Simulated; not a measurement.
# AlN (P6_3mc): the host for defect calculations

Aim: the runs on the perfect crystal AlN (P6_3mc) that a defect calculation needs first.

Method: plane-wave PAW DFT, LDA; single point of the host's primitive cell on a dense mesh, in the first sound run; inputs show where later runs differ.

### Step 1. The structure

The structure is hexagonal, space group P6_3mc (No. 186). The conventional cell has a = 3.089 Å, b = 3.089 Å, c = 4.943 Å, α = 90.00°, β = 90.00°, γ = 120.00°. Nearest to Al lie 4 N at 1.88 to 1.89 Å. Nearest to N lie 4 Al at 1.88 to 1.89 Å. Farther neighbours and most contacts between anions are not listed.

### Step 2. Primitive cell on a dense mesh

A dense mesh gives the host's converged energy, against which the supercell's sampling is tested.

dense/input.yaml reads:

```yaml
crystal:
  lattice:
    - [3.0887711409, 0.0, 0.0]
    - [-1.5443855704, 2.6749542745, 0.0]
    - [0.0, 0.0, 4.9432714517]
  atoms:
    - { symbol: Al, position: [0.6666666667, 0.3333333333, 0.4970075495] }
    - { symbol: Al, position: [0.3333333333, 0.6666666667, 0.9970075495] }
    - { symbol: "N", position: [0.3333333333, 0.6666666667, 0.3789924505] }
    - { symbol: "N", position: [0.6666666667, 0.3333333333, 0.8789924505] }
basis:
  ecutwfc: 420
  xc_grid: 2
hamiltonian:
  xc: lda
kpoints:
  mp_grid: { grid: [10, 10, 6] }
scf:
  occupations: { method: fermi_dirac, width: 0.01 }
  max_iter: 80
```

On the command line:

```console
$ dft run input.yaml --threads 4 --pin off --max-ram 14131MiB --backend cpu --events-out ev --progress --plain --runs-dir out
```

Numbers of over 12 decimals in the logs are rounded to 6 here.

Log:

```text
Engine: dft, aarch64-unknown-linux-gnu
Pseudopotentials: kind: paw
Pseudopotential: Al, paw, valence charge 3, recommended cutoff 420 eV (normal), Al.paw
Pseudopotential: N, paw, valence charge 5, recommended cutoff 420 eV (normal), N.paw
Functional definition: SPW92
  exchange = slater_x
  correlation = pw_c
Crystal: 4 atoms, lattice volume = 40.843 Å³
Basis set: ecut = 420 eV, 785 PW (Γ), exchange–correlation on 48×48×72 points (8 copies of the dense FFT grid, shifted against one another)
Bands: 12, of which v1, the nominal top of the filled ones, is band 8 counted from 1 (7 counted from 0)
Symmetry: 12 space group operations
Space group: P63mc (ITA 186), of the structure as read, at distance tolerance 3.4e-5 Å
k-points: 56 of 600 (time reversal used)
Non-local potential: Al, projectors of the file, l = 0: 2, l = 1: 2, l = 2: 1
Non-local potential: N, projectors of the file, l = 0: 2, l = 1: 2, l = 2: 1
PAW form: soft (Blöchl's): semilocal exchange-correlation on the pseudo side does not see the compensation charge
PAW frozen core: Al, regenerated for the run's functional, and the local potential with it (the file was generated under x = pbe(κ = 0.804, μ = 0.219515), c = pbe(β = 0.066725))
PAW frozen core: N, regenerated for the run's functional, and the local potential with it (the file was generated under x = pbe(κ = 0.804, μ = 0.219515), c = pbe(β = 0.066725))
PAW one-centre angular grid: Al, 110 points (default); XC on 64 Gauss nodes
PAW one-centre angular grid: N, 110 points (default); XC on 64 Gauss nodes
Initial density: superposition of atomic densities (neutral atoms: chi_scale 0, normalization atom), corrected by the library's trained network
Initial wavefunctions: pseudopotential atomic-orbital guess
Functional: x = slater, c = lda
SCF iter   1: F=—  HF=-1779.727153 eV  |F-HF|=—  |Δ(HF+E_count)|=         —  Δρ=9.42e-3  dr2=4.12e-2  ethr=1.77e-3  ⟨swp⟩=6.3  Hψ=4664  notcnv=0
preconditioner: auto → none  [insulator: Δε(μ)=4.339 eV  Ē_g=13.076 eV  σ=0.010 eV  W_gap=1.00  n_scr=2 (ndim 8)  ℏωp=23.2 eV  f_vac=0.000  D(μ)=0.00/eV (n_scr^D=0)  ε∞_Penn≈4.2]
SCF iter   2: F=—  HF=-1779.714880 eV  |F-HF|=—  |Δ(HF+E_count)|=   1.23e-2  Δρ=2.55e-3  dr2=1.43e-3  ethr=2.58e-4  ⟨swp⟩=3.0  Hψ=1629  notcnv=0
SCF iter   3: F=—  HF=-1779.714327 eV  |F-HF|=—  |Δ(HF+E_count)|=   5.54e-4  Δρ=8.63e-4  dr2=1.33e-4  ethr=8.96e-6  ⟨swp⟩=2.5  Hψ=1011  notcnv=0
SCF iter   4: F=—  HF=-1779.714269 eV  |F-HF|=—  |Δ(HF+E_count)|=   5.81e-5  Δρ=2.55e-5  dr2=1.20e-7  ethr=8.29e-7  ⟨swp⟩=2.0  Hψ=1062  notcnv=0
SCF iter   5: F=—  HF=-1779.714267 eV  |F-HF|=—  |Δ(HF+E_count)|=   1.38e-6  Δρ=5.54e-6  dr2=7.92e-9  ethr=7.52e-10  ⟨swp⟩=2.0  Hψ=1120  notcnv=0
SCF iter   6: F=-1779.714267 eV  HF=-1779.714267 eV  |F-HF|=1.07e-11  |Δ(HF+E_count)|=   2.37e-9  Δρ=5.74e-7  dr2=7.23e-11  ethr=4.95e-11  ⟨swp⟩=1.0  Hψ=1893  notcnv=0
SCF 1 converged in 6 iterations: F = -1779.714267 eV  dr2 = 7.23e-11
  greatest PAW one-centre occupation: 0.782 electrons in one spin orbital (limit 2), on the N atom at site 3 (counted from 0), in its partial waves of l = 0
SCF converged after 6 iterations
Free energy (F): -1779.714267 eV
Harris-Foulkes:  -1779.714267 eV  (|F-HF|=1.07e-11)
Internal energy: -1779.714267 eV  (E = F + TS)
E sigma→0 (E₀):  -1779.714267 eV
Fermi energy:    9.310207 eV
--- Per-component energies (eV) ---
  E_band       = 29.472058
  E_kinetic    = 319.537608
  E_local      = -445.261084  (includes V_loc(G=0)·N_el)
  E_nonlocal   = 115.278039
  E_hartree    = 152.625619
  E_xc         = -201.677573
  E_vxc        = -215.783247  (∫ρ·V_xc dr)
  E_paw        = -1124.219362  (= ΣΔE_a)
  E_vpaw       = -49.550755  (= ΣTr[D̂ρ^β])
  E_aug_tail   = 0.000182  (compensation charges beyond the density's cutoff)
  E_ewald      = -596.269217
  E_core_change = 0.271521  (= ΣΔE_core)
  E_smearing   = -0.000000  (= −TS)
  E_closure    = -0.000000  (closes the sum)
  Σ components = -1779.714267   (vs F -1779.714267, Δ=0.00e0)
```

The job ended after 0.75 s (4 threads of Arm Neoverse V1, shared host; peak memory 0.3 GiB; 2.5 s of CPU time).

The column dr2 measures how far the density is from self-consistency, as an energy; F and HF (Harris–Foulkes) agree once it is small.

(Part 1 of 4 ends here.)

[Logs are printed without paths, hosts, clocks, repeated set-up lines and the standing remarks that a program may print on its own settings, such as how far it seeks lower states.]

[Hosts, paths, dates, database ids (printed as entryN), source tags and the programs' standing remarks are cut or masked in the printed files.]

[Runs of the host that timed out are not shown.]

[For some hosts the program warned that the k-mesh of the response run may be too coarse for force constants and the static dielectric constant; such warnings are not always shown.]
